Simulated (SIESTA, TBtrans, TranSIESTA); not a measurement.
# Transport through 5 atomic layers of Si(001), Si-terminated, between Al(100) leads (relaxed at zero bias, lead layers held), part 3 of 5

A study of how the conductance of 5 atomic layers of Si(001), Si-terminated, between Al(100) leads (relaxed at zero bias, lead layers held) changes with the level of theory. The current runs along the third cell vector; the first and last atoms are layers of the leads.

SIESTA 5.4.2, TranSIESTA 5.4.2 and TBtrans 5.4.2; PBE, numerical atomic orbitals (DZP), PseudoDojo norm-conserving files converted to PSML; other levels are named step by step (the session's first sound run).

So far, conductance (G₀): step 5 (transmission at zero bias, case PBE, DZP) 0.705. Also open channels of the lead: step 5 3.17.

### Step 6. The junction at zero bias, case functional LDA

This step: LDA, numerical atomic orbitals (DZP), PseudoDojo norm-conserving files converted to PSML; open system by non-equilibrium Green functions (TranSIESTA 5.4.2).

Changed here: functional LDA. The functional moves the levels of the channel against the Fermi level. The electrode was run again at this level first.

File DEV.fdf:

```
SystemLabel DEV
NumberOfAtoms 31
NumberOfSpecies 2
%block ChemicalSpeciesLabel
  1 13 Al
  2 14 Si
%endblock ChemicalSpeciesLabel
LatticeConstant 1.0 Ang
%block LatticeVectors
  4.040000 0.000000 0.000000
  0.000000 4.040000 0.000000
  0.000000 0.000000 32.082907
%endblock LatticeVectors
AtomicCoordinatesFormat Ang
%block AtomicCoordinatesAndAtomicSpecies
  0.000000 0.000000 1.010000 1
  2.020000 2.020000 1.010000 1
  2.020000 0.000000 3.030000 1
  0.000000 2.020000 3.030000 1
  0.000000 0.000000 5.050000 1
  2.020000 2.020000 5.050000 1
  2.020000 0.000000 7.070000 1
  0.000000 2.020000 7.070000 1
  -0.000000 0.000000 8.940694 1
  2.020000 2.020000 9.035507 1
  2.020000 0.000000 10.857742 1
  0.000000 2.020000 10.985938 1
  -0.000000 0.000000 12.538821 2
  2.020000 -0.000000 13.807502 2
  2.020000 2.020000 15.034100 2
  0.000000 2.020000 16.263364 2
  0.000000 -0.000000 17.538520 2
  2.020000 0.000000 19.098745 1
  0.000000 2.020000 19.230275 1
  0.000000 -0.000000 21.172354 1
  2.020000 2.020000 21.068756 1
  2.020000 0.000000 23.078258 1
  -0.000000 2.020000 23.062681 1
  0.000000 0.000000 25.012907 1
  2.020000 2.020000 25.012907 1
  2.020000 0.000000 27.032907 1
  0.000000 2.020000 27.032907 1
  0.000000 0.000000 29.052907 1
  2.020000 2.020000 29.052907 1
  2.020000 0.000000 31.072907 1
  0.000000 2.020000 31.072907 1
%endblock AtomicCoordinatesAndAtomicSpecies
XC.Functional LDA
XC.Authors PW92
PAO.BasisSize DZP
PAO.EnergyShift 0.01 Ry
PAO.SplitNorm 0.15
Mesh.Cutoff 250 Ry
ElectronicTemperature 300 K
Spin non-polarized
MaxSCFIterations 200
SCF.MustConverge true
SCF.DM.Tolerance 0.002
SCF.H.Tolerance 0.03 eV
TS.SCF.DM.Tolerance 0.0001
TS.SCF.H.Tolerance 2.205e-04 Ry
SCF.Mixer.Method Pulay
SCF.Mixer.Weight 0.05
SCF.Mixer.History 10
WriteMullikenPop 1
%block kgrid.MonkhorstPack
  6 0 0 0.0
  0 6 0 0.0
  0 0 2 0.0
%endblock kgrid.MonkhorstPack
%block TS.Elecs
  Left
  Right
%endblock TS.Elecs
%block TS.Elec.Left
  HS ELEC.TSHS
  DM-init bulk
  chemical-potential Left
  semi-inf-direction -A3
  electrode-position 1
  bulk true
  Eta 0.0001 eV
  Out-of-core true
  tbt.Out-of-core false
%endblock TS.Elec.Left
%block TS.Elec.Right
  HS ELEC.TSHS
  DM-init bulk
  chemical-potential Right
  semi-inf-direction +A3
  electrode-position end -1
  bulk true
  Eta 0.0001 eV
  Out-of-core true
  tbt.Out-of-core false
%endblock TS.Elec.Right
%block TS.ChemPots
  Left
  Right
%endblock TS.ChemPots
%block TS.ChemPot.Left
  mu V/2
  contour.eq
    begin
      C-Left
      T-Left
    end
%endblock TS.ChemPot.Left
%block TS.Contour.C-Left
  part circle
  from -30.0 eV + V/2 to -10 kT + V/2
  points 25
  method g-legendre
%endblock TS.Contour.C-Left
%block TS.Contour.T-Left
  part tail
  from prev to inf
  points 10
  method g-fermi
%endblock TS.Contour.T-Left
%block TS.ChemPot.Right
  mu -V/2
  contour.eq
    begin
      C-Right
      T-Right
    end
%endblock TS.ChemPot.Right
%block TS.Contour.C-Right
  part circle
  from -30.0 eV - V/2 to -10 kT - V/2
  points 25
  method g-legendre
%endblock TS.Contour.C-Right
%block TS.Contour.T-Right
  part tail
  from prev to inf
  points 10
  method g-fermi
%endblock TS.Contour.T-Right
TS.Elecs.Neglect.Principal true
TS.Contours.Eq.Pole 2.5 eV
%block TS.Contours.nEq
  neq
%endblock TS.Contours.nEq
%block TS.Contour.nEq.neq
  part line
  from -|V|/2 - 5 kT to |V|/2 + 5 kT
  delta 0.02 eV
  method mid-rule
%endblock TS.Contour.nEq.neq
Diag.ParallelOverK true
SaveElectrostaticPotential true
DM.UseSaveDM true
SolutionMethod transiesta
TS.Voltage 0 eV
TS.SCF.dQ.Converge false
TS.Contours.nEq.Eta 0.005 eV
```

On the command line:

```bash
> OMP_NUM_THREADS=1 mpirun -n 4 siesta DEV.fdf > lda.scf0.out
```

The program printed:

```text
[...]
initatomlists: Number of atoms, orbitals, and projectors:     31   403   558
siesta: k-grid: Number of k-points = 46
ts: Voltage                                         =    0.0000 Volts
Attempting to read DM, EDM from TSDE file... Failed...
Attempting to read DM from file... Failed...
InitMesh: MESH = 40 x 40 x 320 = 512000
[...]
iscf     Eharris(eV)        E_KS(eV)     FreeEng(eV)     dDmax    Ef(eV) dHmax(eV)
[...]
ts-scf:   48    -2786.071476    -2786.075675    -2786.075675  0.000348 -5.071492  0.013337
[...]
ts-scf:   50    -2786.083295    -2786.079875    -2786.079875  0.000197 -5.071492  0.002161
ts-q:    48.005    21.614     2.125    21.614     2.244 -0.118E-01
ts-scf:   51    -2786.082398    -2786.081127    -2786.081127  0.000078 -5.071492  0.002642
[...]
SCF Convergence by DM+H criterion
max |DM_out - DM_in|         :     0.0000778609
max |H_out - H_in|      (eV) :     0.0026416363
     Q(TS) - Q(dev)          :    -0.0117807530
SCF cycle converged after 51 iterations
Total charge                  [Q]  :     97.98822
Excess charge                [dQ]  : -1.17808E-02
siesta:         Total =   -2249.366310
siesta:         Fermi =      -5.071492
Job completed
```

Wall time 8.8 min (4 MPI ranks of Arm Neoverse V1, shared host); peak memory 1.6 GiB.

The open region is not held to a fixed charge; it ends 0.012 electron under neutrality, which is small.

### Step 7. Transmission at zero bias, case functional LDA

This step: LDA, numerical atomic orbitals (DZP), PseudoDojo norm-conserving files converted to PSML; open system by non-equilibrium Green functions (TBtrans 5.4.2).

File TBT.fdf:

```
TS.Voltage 0 eV
%block TBT.k
  12 0 0 0.0
  0 12 0 0.0
  0 0 1 0.0
%endblock TBT.k
%block TBT.Contour.line
  from -1.02 eV to 1.02 eV
  delta 0.04 eV
  method mid-rule
%endblock TBT.Contour.line
TBT.T.Bulk true
TBT.DOS.Gf true
TBT.T.Eig 0
TBT.Elecs.Eta 0.0001 eV
%include DEV.fdf
```

On the command line:

```bash
> OMP_NUM_THREADS=1 mpirun -n 4 tbtrans TBT.fdf > lda.tbt0.out
```

The program printed:

```text
[set-up: chosen lines alone; mixer, timer, moment and ruler lines and repeats of a warning are left out throughout]
                           *  WELCOME TO TBtrans  *
reinit: Reading from file TBT.fdf
reinit: System Label: DEV
tbt: Number of transport k-points = 74
tbt: Electronic temperature (reference)             =  300.0000 K
tbt: No applied bias
tbt:           >> Electrodes <<
tbt: >> Left
tbt:   Chemical shift                               =    0.000000 eV
tbt:   Electronic temperature                       =  300.000000 K
[...]
tbt:   Electronic temperature                       =  300.000000 K
tbt:   Electrode self-energy imaginary Eta          =  0.1000E-03 eV
ts:              >> TBtrans contour <<
 Left principal cell is perfect!
 Right principal cell is perfect!
Region (15): [A]-device
  [ 9 -- 23 ]
  [ 1 -- 8 ]
  [ 9 -- 15 ]
  [ 24 -- 31 ]
  [ 17 -- 23 ]
Region (3): [TRI] device region
tbt: [memory] sum of electrode and sparse: 22.665 MB
tbt: Estimated file size of DEV.TBT.nc: 5.853 MB
[...]
Currents (ensure entire Fermi function window):
Left -> Right, V [V] / I [A]:  0.00000     V /  0.00000     A
Left -> Right, V [V] / P [W]:  0.00000     V /  0.00000     W
```

It took 2.3 min on 4 MPI ranks; peak memory 0.26 GiB.

One spin. Table of transmission by energy, zero at the Fermi level:

| energy (eV) | transmission |
| --- | --- |
| -1.000 | 0.799 |
| -0.920 | 0.786 |
| -0.800 | 0.730 |
| -0.720 | 0.711 |
| -0.600 | 0.672 |
| -0.520 | 0.631 |
| -0.440 | 0.648 |
| -0.320 | 0.688 |
| -0.240 | 0.732 |
| -0.160 | 0.742 |
| -0.040 | 0.758 |
| 0.000 | 0.739 |
| 0.040 | 0.738 |
| 0.160 | 0.740 |
| 0.240 | 0.754 |
| 0.320 | 0.894 |
| 0.440 | 0.902 |
| 0.520 | 0.918 |
| 0.600 | 0.904 |
| 0.720 | 0.906 |
| 0.800 | 0.954 |
| 0.920 | 1.06 |
| 1.000 | 1.08 |

The conductance is 0.746 G0, 5.7 % over that of the case PBE, DZP. Per area that is a resistance of 0.00283 Ω µm², or 2.19 fΩ m² once the contact resistance of the lead's 3.304 channels (thermal mean) is taken off.

### Step 8. Self-consistent junction, 0 V, case energy shift 0.02 Ry

This step: PBE, numerical atomic orbitals (DZP), PseudoDojo norm-conserving files converted to PSML; open system by non-equilibrium Green functions (TranSIESTA 5.4.2).

Changed here: energy shift 0.02 Ry. The energy shift sets how far the orbitals reach: a smaller one gives longer tails, which matter for tunnelling. The electrode was run again at this level first.

Changes to DEV.fdf since step 6:

```diff
@@ -47,6 +47,6 @@
 %endblock AtomicCoordinatesAndAtomicSpecies
-XC.Functional LDA
-XC.Authors PW92
+XC.Functional GGA
+XC.Authors PBE
 PAO.BasisSize DZP
-PAO.EnergyShift 0.01 Ry
+PAO.EnergyShift 0.02 Ry
 PAO.SplitNorm 0.15
```

On the command line:

```bash
> OMP_NUM_THREADS=1 mpirun -n 4 siesta DEV.fdf > short.scf0.out
```

The program printed:

```text
[...]
initatomlists: Number of atoms, orbitals, and projectors:     31   403   558
siesta: k-grid: Number of k-points = 46
ts: Voltage                                         =    0.0000 Volts
Attempting to read DM, EDM from TSDE file... Failed...
Attempting to read DM from file... Failed...
InitMesh: MESH = 40 x 40 x 320 = 512000
[...]
iscf     Eharris(eV)        E_KS(eV)     FreeEng(eV)     dDmax    Ef(eV) dHmax(eV)
[...]
ts-scf:   67    -2729.729361    -2729.730871    -2729.730871  0.000193 -3.960319  0.003029
[...]
ts-scf:   69    -2729.729744    -2729.730393    -2729.730393  0.000077 -3.960319  0.003189
ts-q:    47.953    21.679     2.132    21.679     2.231 -0.493E-02
ts-scf:   70    -2729.728295    -2729.729347    -2729.729347  0.000093 -3.960319  0.001716
[...]
SCF Convergence by DM+H criterion
max |DM_out - DM_in|         :     0.0000930433
max |H_out - H_in|      (eV) :     0.0017161399
     Q(TS) - Q(dev)          :    -0.0049330799
SCF cycle converged after 70 iterations
Total charge                  [Q]  :     97.99507
Excess charge                [dQ]  : -4.93308E-03
siesta:         Total =   -2212.838542
siesta:         Fermi =      -3.960319
Job completed
```

Run time: 8.3 min. Hardware: 4 MPI ranks; peak memory 1.3 GiB.

The open region is not held to a fixed charge; it ends 0.0049 electron under neutrality, which is small.

### Step 9. T(E) at 0 V, case energy shift 0.02 Ry

This step: PBE, numerical atomic orbitals (DZP), PseudoDojo norm-conserving files converted to PSML; open system by non-equilibrium Green functions (TBtrans 5.4.2).

TBT.fdf is that of step 7.

On the command line:

```bash
> OMP_NUM_THREADS=1 mpirun -n 4 tbtrans TBT.fdf > short.tbt0.out
```

The program printed:

```text
[set-up: chosen lines alone; mixer, timer, moment and ruler lines and repeats of a warning are left out throughout]
                           *  WELCOME TO TBtrans  *
reinit: Reading from file TBT.fdf
reinit: System Label: DEV
tbt: Number of transport k-points = 74
tbt: Electronic temperature (reference)             =  300.0000 K
tbt: No applied bias
tbt:           >> Electrodes <<
tbt: >> Left
tbt:   Chemical shift                               =    0.000000 eV
tbt:   Electronic temperature                       =  300.000000 K
[...]
tbt:   Electronic temperature                       =  300.000000 K
tbt:   Electrode self-energy imaginary Eta          =  0.1000E-03 eV
ts:              >> TBtrans contour <<
 Left principal cell is perfect!
 Right principal cell is perfect!
Region (15): [A]-device
  [ 9 -- 23 ]
  [ 1 -- 8 ]
  [ 9 -- 14 ]
  [ 24 -- 31 ]
  [ 17 -- 23 ]
Region (3): [TRI] device region
tbt: [memory] sum of electrode and sparse: 12.681 MB
tbt: Estimated file size of DEV.TBT.nc: 5.853 MB
[...]
Currents (ensure entire Fermi function window):
Left -> Right, V [V] / I [A]:  0.00000     V /  0.00000     A
Left -> Right, V [V] / P [W]:  0.00000     V /  0.00000     W
```

Wall time 2.1 min (4 MPI ranks); peak memory 0.21 GiB.

One spin. Transmission against energy, zero at the Fermi level:

energy (eV), transmission and a bar from the least value:
```
   -1.000       0.77 ###########
   -0.920       0.77 ###########
   -0.880       0.76 ###########
   -0.800       0.68 #####
   -0.720       0.69 ######
   -0.640       0.65 ###
   -0.600       0.64 ###
   -0.520       0.60 
   -0.440       0.60 
   -0.360       0.63 ##
   -0.320       0.66 ####
   -0.240       0.70 #######
   -0.160       0.71 ########
   -0.120       0.71 ########
   -0.040       0.71 ########
    0.000       0.70 #######
    0.040       0.70 #######
    0.120       0.69 ######
    0.160       0.70 #######
    0.240       0.72 ########
    0.320       0.85 #################
    0.360       0.86 ##################
    0.440       0.86 ##################
    0.520       0.88 ###################
    0.600       0.86 ##################
    0.640       0.86 #################
    0.720       0.88 ###################
    0.800       0.90 ####################
    0.880       0.99 ###########################
    0.920       1.04 #############################
    1.000       1.04 ##############################
```

The conductance is 0.703 G0, within 0.5 % of that of the case PBE, DZP. Per area that is a resistance of 0.00299 Ω µm², or 2.34 fΩ m² once the contact resistance of the lead's 3.233 channels (thermal mean) is taken off.

### Step 10. The junction at zero bias

This step: PBE, numerical atomic orbitals (TZP), PseudoDojo norm-conserving files converted to PSML; open system by non-equilibrium Green functions (TranSIESTA 5.4.2).

Changed here: basis TZP, energy shift 0.002 Ry. A smaller basis is cheaper as a rule and a larger one more complete; the conductance shows what that is worth. The electrode was run again at this level first.

Changes to DEV.fdf since step 8:

```diff
@@ -49,4 +49,4 @@
 XC.Authors PBE
-PAO.BasisSize DZP
-PAO.EnergyShift 0.02 Ry
+PAO.BasisSize TZP
+PAO.EnergyShift 0.002 Ry
 PAO.SplitNorm 0.15
```

On the command line:

```bash
> OMP_NUM_THREADS=1 mpirun -n 4 siesta DEV.fdf > long.scf0.out
```

The program printed:

```text
[set-up: chosen lines alone; mixer, timer, moment and ruler lines and repeats of a warning are left out throughout]
                           *  WELCOME TO SIESTA  *
reinit: Reading from file DEV.fdf
reinit: System Label: DEV
# WARNING: This information might be incomplete!
siesta: System type = bulk
initatomlists: Number of atoms, orbitals, and projectors:     31   527   558
redata: Spin configuration                          = none
redata: Mesh Cutoff                                 =   250.0000 Ry
redata: Max. number of SCF Iter                     =      200
Total number of electrons:    98.000000
siesta: k-grid: Number of k-points = 46
Electrode: Left has very few k-points in the semi-infinite direction, at least 20 is recommended.
ts: Voltage                                         =    0.0000 Volts
ts: Electronic temperature                          =  300.000000 K
ts: Solution method                                 =    BTD
ts:           >> Electrodes <<
ts: >> Left
ts:   Semi-infinite direction for electrode         = negative wrt. E3
ts:   Chemical shift                                =    0.000000 eV
ts:   Electronic temperature                        =  300.000000 K
ts:   Bulk H, S in electrode region                 =    T
ts: >> Right
ts:   Semi-infinite direction for electrode         = positive wrt. E3
ts:   Chemical shift                                =    0.000000 eV
ts:   Electronic temperature                        =  300.000000 K
ts:   Bulk H, S in electrode region                 =    T
ts:            >> Residual contour <<
ts:    Number of poles                              =   16
ts:          >> Equilibrium contour <<
 Left principal cell is extending out with 512 elements:
    Atom 8 connects with atom 2
    Orbital 134 connects with orbital 32
    Hamiltonian value: |H(134,13360)|@R=2 =  0.751E-05 eV
    Overlap          :  S(134,13360)|@R=2 =  0.249E-08
 Right principal cell is extending out with 512 elements:
    Atom 2 connects with atom 8
    Orbital 32 connects with orbital 134
    Hamiltonian value: |H(32,20126)|@R=-2 =  0.751E-05 eV
    Overlap          :  S(32,20126)|@R=-2 =  0.249E-08
Attempting to read DM, EDM from TSDE file... Failed...
Attempting to read DM from file... Failed...
transiesta: Initialization run using siesta
InitMesh: MESH = 40 x 40 x 320 = 512000
InitMesh: Mesh cutoff (required, used) =   250.000   270.931 Ry
[...]
iscf     Eharris(eV)        E_KS(eV)     FreeEng(eV)     dDmax    Ef(eV) dHmax(eV)
   scf:    1    -2054.713172    -2200.351512    -2200.370440  1.741108 -6.006803 38.213139
   scf:    2    -1792.885979    -2092.766846    -2092.792553  0.187897 -6.689262126.786933
   scf:    3    -2232.892061    -2210.693504    -2210.711880  0.130648 -6.115541 11.710020
   scf:    4    -2211.770156    -2212.001588    -2212.019077  0.030279 -6.094370  2.533482
   scf:    5    -2211.830948    -2211.994142    -2212.011589  0.013630 -6.104067  3.042919
[... further lines left out ...]
ts-scf:  198   155597.509186    54192.185770    54192.185770********** -6.337452**********
ts-q:   193.407    21.976   -57.218    21.976  -205.213 -0.121E+03
ts-scf:  199   333438.045297    88422.152414    88422.152414********** -6.337452**********
ts-q:   110.848    21.976   -29.386    21.976   -60.277 -0.308E+02
ts-scf:  200   -16402.683825     1521.585030     1521.585030********** -6.337452393.588049
SCF_NOT_CONV: SCF did not converge in maximum number of steps (required).
[...]
Stopping Program from Node:    0
```

Wall time 89 min (4 MPI ranks); peak memory 2.7 GiB.

No converged result was reached; the numbers in the log don't describe the system.

The cycle did not converge within its cap.

### Step 11. The junction at zero bias, case periodic cell

This step: PBE, numerical atomic orbitals (DZP), PseudoDojo norm-conserving files converted to PSML; periodic run of the junction (SIESTA 5.4.2).

Changed here: periodic cell. A periodic run needs no contour and no self-energies in its cycle; at zero bias it agrees with the open one where the leads screen well.

Changes to DEV.fdf since step 10:

```diff
@@ -49,4 +49,4 @@
 XC.Authors PBE
-PAO.BasisSize TZP
-PAO.EnergyShift 0.002 Ry
+PAO.BasisSize DZP
+PAO.EnergyShift 0.01 Ry
 PAO.SplitNorm 0.15
@@ -57,6 +57,4 @@
 SCF.MustConverge true
-SCF.DM.Tolerance 0.002
-SCF.H.Tolerance 0.03 eV
-TS.SCF.DM.Tolerance 0.0001
-TS.SCF.H.Tolerance 2.205e-04 Ry
+SCF.DM.Tolerance 0.0001
+SCF.H.Tolerance 0.001 eV
 SCF.Mixer.Method Pulay
@@ -154,5 +152,3 @@
 DM.UseSaveDM true
-SolutionMethod transiesta
-TS.Voltage 0 eV
-TS.SCF.dQ.Converge false
-TS.Contours.nEq.Eta 0.005 eV
+SolutionMethod diagon
+TS.HS.Save true
```

On the command line:

```bash
> OMP_NUM_THREADS=1 mpirun -n 4 siesta DEV.fdf > periodic.scf0.out
```

The program printed:

```text
[...]
initatomlists: Number of atoms, orbitals, and projectors:     31   403   558
siesta: k-grid: Number of k-points = 46
Attempting to read DM from file... Failed...
InitMesh: MESH = 40 x 40 x 320 = 512000
[...]
iscf     Eharris(eV)        E_KS(eV)     FreeEng(eV)     dDmax    Ef(eV) dHmax(eV)
[...]
scf:   17    -2210.978443    -2210.978426    -2210.998210  0.000239 -4.588455  0.001885
   scf:   18    -2210.978443    -2210.978435    -2210.998212  0.000127 -4.588590  0.001434
   scf:   19    -2210.978438    -2210.978436    -2210.998213  0.000017 -4.588615  0.001228
   scf:   20    -2210.978444    -2210.978440    -2210.998214  0.000046 -4.588681  0.000613
[...]
SCF Convergence by DM+H criterion
max |DM_out - DM_in|         :     0.0000460055
max |H_out - H_in|      (eV) :     0.0006128245
SCF cycle converged after 20 iterations
siesta:         Total =   -2210.978440
siesta:         Fermi =      -4.588681
Job completed
```

The job ended after 2.4 min (4 MPI ranks; peak memory 1.6 GiB).

Counted from each run's Fermi level, the end layer's on-site energies lie 0.046 eV from those of the bulk electrode, a small step on average.

[end of part 3 of 5]

[Logs are printed without paths, hosts, clocks, repeated set-up lines and the standing remarks that a program may print on its own settings, such as how far it seeks lower states.]

[Hosts, paths, dates, database ids (printed as entryN), source tags and the programs' standing remarks are cut or masked in the printed files.]

[The hand estimate by Mott's formula is printed only where it lies within 25 % of the full integral.]
